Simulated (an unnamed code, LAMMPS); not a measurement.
# Glassy 56SiO2-11K2O-15CaO-11ZnO-7TiO2 (mol %) (74 atoms) in motion, part 3 of 3

Aim: follow glassy 56SiO2-11K2O-15CaO-11ZnO-7TiO2 (mol %) (74 atoms) for a short time with forces from DFT, then look at structure and electrons in the last frame.

unnamed code; Kohn-Sham DFT, PBE, PAW (set soft_2), plane waves.

The cell: 15 Si, 6 K, 4 Ca, 3 Zn, 2 Ti and 44 O. The quench rate of 20 K/ps is orders of magnitude faster than experiment. The network of bonds at the start is that of the classical potential that made the cell. Sampling is at Γ alone, for a cell whose shortest periodic width is 10 Å.

So far, density (g/cm³): step 4 (local order late in the run) 2.83.

## 5. Single point at the last frame (continued)

Density of states as counts of states in windows of 1 eV (from the Fermi level), total and the larger projections:

| from (eV) | to (eV) | total | O p | Si p | Ti d |
| --- | --- | --- | --- | --- | --- |
| -10 | -9 | 7.5 | 5.0 | 0.6 | 0.0 |
| -9 | -8 | 9.7 | 6.7 | 1.1 | 0.1 |
| -8 | -7 | 14.6 | 10.6 | 2.3 | 0.1 |
| -7 | -6 | 27.9 | 16.8 | 2.6 | 0.8 |
| -6 | -5 | 44.8 | 24.2 | 2.5 | 0.5 |
| -5 | -4 | 51.9 | 40.8 | 2.2 | 1.5 |
| -4 | -3 | 53.4 | 47.2 | 1.3 | 0.8 |
| -3 | -2 | 46.9 | 42.7 | 0.8 | 0.3 |
| -2 | -1 | 31.3 | 28.4 | 0.4 | 0.1 |
| -1 | 1 | 0.0 | 0.0 | 0.0 | 0.0 |
| 1 | 2 | 6.1 | 1.0 | 0.1 | 4.7 |
| 2 | 3 | 7.9 | 1.0 | 0.1 | 4.4 |
| 3 | 4 | 9.7 | 1.6 | 0.3 | 4.7 |
| 4 | 5 | 15.0 | 1.4 | 1.4 | 0.4 |

Between -26 and -10 eV lie 154 more states.

The stored curve holds about 442 of the 478 electrons; the rest, give or take the few that broadening carries across the Fermi level, lie in deeper levels below its range.

Not all projections were asked for or kept, so they needn't add up to the total.

The levels nearest the highest filled one (over half full), pooled over k-points and spins:

| level less the highest filled one (eV) | occupation |
| --- | --- |
| -0.322 | 2 |
| -0.314 | 2 |
| -0.249 | 2 |
| -0.133 | 2 |
| -0.0596 | 2 |
| 0 | 2 |
| 2.36 | 0 |
| 2.61 | 0 |
| 2.81 | 0 |
| 3.30 | 0 |
| 3.46 | 0 |
| 3.65 | 0 |

Electrostatic potential energy in the ac plane at fractional y = 0.761, with atoms of Si and Zn and Ti and O within 0.2 Å of it. With pseudopotentials it is smooth inside the atoms' cores, unlike the true potential.

Values in eV, 13 rows by 16 columns, each cell a mean:
```
 10  10  10   8  -5 -32 -34 -11   8  11  11  11  11  10  10  10
  9   9   8   7   1 -15 -18  -1   8  10  11  10   9  10  11  10
  9   6   3   4   6   5 -19 -14   9  10   7   2  -1   7  10  10
  9   4  -3   0   7   8  -8  -7   7   7  -6 -32 -27   1   9  10
  9   7   5   6   8   9   5  -1   2   6  -5 -28 -23   2  10  11
 10  10   9  10  10   6 -13  -4   5   8   7   5   6   6  10  11
 10  10   8   9  10  -1 -33 -14   8  10  10  10  10  10  10  10
 10   8   5   6   8   4 -15 -17   2   9  10   9   9   8   9  10
-22  -8  -1   0 -14 -10 -28 -33  -3   9  10  10   9   8   9   2
-26  -7   5   0 -29 -14   0  -1   6   9  10  11  10   8   6  -2
  5   9  10  10   9   9   9   9   9   6   7  10   9  -1 -22 -17
  3   9  11  10   9   7   8   6   1   7   8  10   9  -6 -30 -25
  9  11  11  10   4 -11 -12  -3  -5   9  10  11  10   7   1   3
```
Columns run along a (10.2 Å; values clipped at the 3rd and 97th percentile), rows up along c (10.2 Å). Atoms in or near the plane, at fractional coordinates: Si at (0.73, 0.69), Zn at (0.92, 0.13), Ti at (0.37, 0.95), O at (0.28, 0.28), O at (0.41, 0.51), O at (0.03, 0.30).

Valence density in the ac plane at fractional y = 0.761, with atoms of Si and Zn and Ti and O within 0.2 Å of it. It is the smooth field of the valence electrons, not physical close to the nuclei.

Ten steps, logarithmic in the rise over the least value, from '0' (0 e/Å³) to '9' (19 e/Å³), each cell a mean:
```
00001222368863211000000000000
00001111368863100000000000000
00000011146642000000011110000
00000000012333100000123310000
00001110013565310001133321000
00012210013576310011223310000
00123321002454210111112210000
00012210001122111122111211000
00000000000111111233222322100
00000000002332111222222332100
00011100014664211111112232100
00112210025775310000001111000
00012110024665210000000000000
00011100012343210000000000000
22211111222222211000000000001
55421124443212332100000000013
77632246764222332100000000125
66531136764212221100000000124
33210123432100111000111111223
21000001110000010001122224763
20000000000001221100111126995
10000000000013443100001125774
00000000001123553100000012331
00000111135543432100000000010
```
Columns run along a (10.2 Å), rows up along c (10.2 Å). Atoms in or near the plane, at fractional coordinates: Si at (0.73, 0.69), Zn at (0.92, 0.13), Ti at (0.37, 0.95), O at (0.28, 0.28), O at (0.41, 0.51), O at (0.03, 0.30).

Mean Löwdin charges: Ca +1.76, K +0.84, O -0.88, Si +1.66, Ti +1.36, Zn +1.50 e (they miss 1.1 % of the electrons, so they add up to more than the cell's charge). The largest share in the top eV of filled states is O p (97 % of the projected weight), and in the lowest eV of empty states Ti d (77 % of the projected weight).

A closer look about O48, which has 5 bonded neighbours where the commonest count for O is 4: 13 atoms, nearest first, numbered in the order of the input, with positions taken from that point.

| atom | x | y | z | distance (Å) | bonds | Löwdin charge (e) | Fx | Fy | Fz (eV/Å) |
| --- | --- | --- | --- | --- | --- | --- | --- | --- | --- |
| O48 | 0.00 | 0.00 | 0.00 | 0.00 | 5 | -0.82 | 0.63 | -0.02 | -0.84 |
| Ti30 | -0.79 | 0.67 | 1.37 | 1.72 | 4 | 1.28 | -0.10 | 1.70 | 0.94 |
| Ca24 | 1.38 | -0.36 | -1.84 | 2.33 | 6 | 1.76 | -0.49 | -0.25 | -0.21 |
| Ca22 | -1.42 | 0.58 | -1.91 | 2.45 | 6 | 1.75 | 1.06 | 0.24 | -1.01 |
| K21 | -0.18 | -2.32 | 1.47 | 2.75 | 9 | 0.83 | -0.03 | -0.77 | 0.19 |
| O56 | 0.30 | 0.08 | 2.80 | 2.81 | 5 | -0.79 | -1.04 | 0.72 | -0.15 |
| O41 | -2.18 | -0.45 | 1.78 | 2.85 | 3 | -0.76 | 0.19 | -0.74 | 0.35 |
| O50 | 0.64 | 1.76 | -2.21 | 2.90 | 3 | -1.02 | -0.43 | -0.24 | 0.00 |
| O67 | -2.47 | -1.24 | -1.37 | 3.09 | 4 | -1.04 | -0.18 | 0.67 | -0.08 |
| O54 | -0.83 | 2.52 | 1.61 | 3.11 | 4 | -0.96 | -0.33 | -1.41 | -0.31 |
| O39 | -2.73 | 1.59 | -0.63 | 3.22 | 4 | -1.28 | -0.04 | 0.07 | 0.29 |
| K18 | 2.86 | 1.32 | 0.96 | 3.29 | 7 | 0.84 | 0.25 | -0.32 | -0.03 |
| O57 | -0.80 | -3.17 | -0.94 | 3.40 | 3 | -1.00 | 0.84 | -0.65 | 0.20 |

The column of bonds counts only the pairs O-Si within 2.12 Å, O-K within 3.58 Å, O-Ca within 3.08 Å, O-Zn within 2.38 Å, O-Ti within 2.64 Å; other neighbours, such as metal atoms beside each other in a compound, aren't counted, and periodic images can show an atom twice.

## 6. Outcome

```json
{"mean temperature, second half": "338.7 K", "temperature swing, second half": "27.89 K", "slope of the conserved energy against time, by least squares": "-0.2421 meV/atom/ps", "free energy per atom": "-892.3545 eV/atom", "pressure": "0.4396 GPa", "r.m.s. force component": "0.7827 eV/Å", "gap (highest filled to lowest empty level)": "2.359 eV", "wall time of the 2 DFT runs": "28 min"}
```

In words: Over the second half of 291 fs the temperature averages 339 K, falling from about 379 to 331 K (means over the first and last quarter of that half). The conserved energy stays within 0.18 meV/atom, peak to peak. The count of bonds goes from 156 in the first frame to 158 in the last, by one set of cutoffs: 6 pairs passed out of them and 8 came within. The run spans 0.29 ps, too short for its means to be equilibrium values. Counting bonds as in the table, 50 % of Ca atoms have 6, 50 % of K atoms have 10, 45 % of O atoms have 4 and all Si atoms have 4 bonded neighbours. Counting bonds to Si alone, not to Ti and Zn, 43 % of the oxygens join two of these atoms and 50 % one; 7 % join none. Filled and empty levels are parted by 2.36 eV (at Γ alone); a semilocal functional tends to put such gaps too low. In a disordered cell it changes from sample to sample, and tail or defect levels can set it.

**Limits.** The network of bonds at the start is that of the classical potential that made the cell; in DFT 6 of its 156 bonded pairs passed out of the cutoffs and 8 came within them. The pressure of a single frame lacks the kinetic term, about 0.33 GPa here.

Measured cost of this study's runs, whether or not they are used above (K6Ca4Ti2Zn3Si15O44, 74 atoms), on shared hosts:

| program | run | level | k-mesh | cutoff | hardware | wall time |
| --- | --- | --- | --- | --- | --- | --- |
| unnamed code | dynamics of 291 steps | PBE | 1×1×1 | 420 eV | 4 threads of Arm Neoverse V2 | 28 min |
| unnamed code | SCF and DOS | PBE | 1×1×1 | 420 eV | 4 threads of Arm Neoverse V2 | 17 s |

[Logs are printed without paths, hosts, clocks, repeated set-up lines and the standing remarks that a program may print on its own settings, such as how far it seeks lower states.]

[Hosts, paths, dates, database ids (printed as entryN), source tags and the programs' standing remarks are cut or masked in the printed files.]
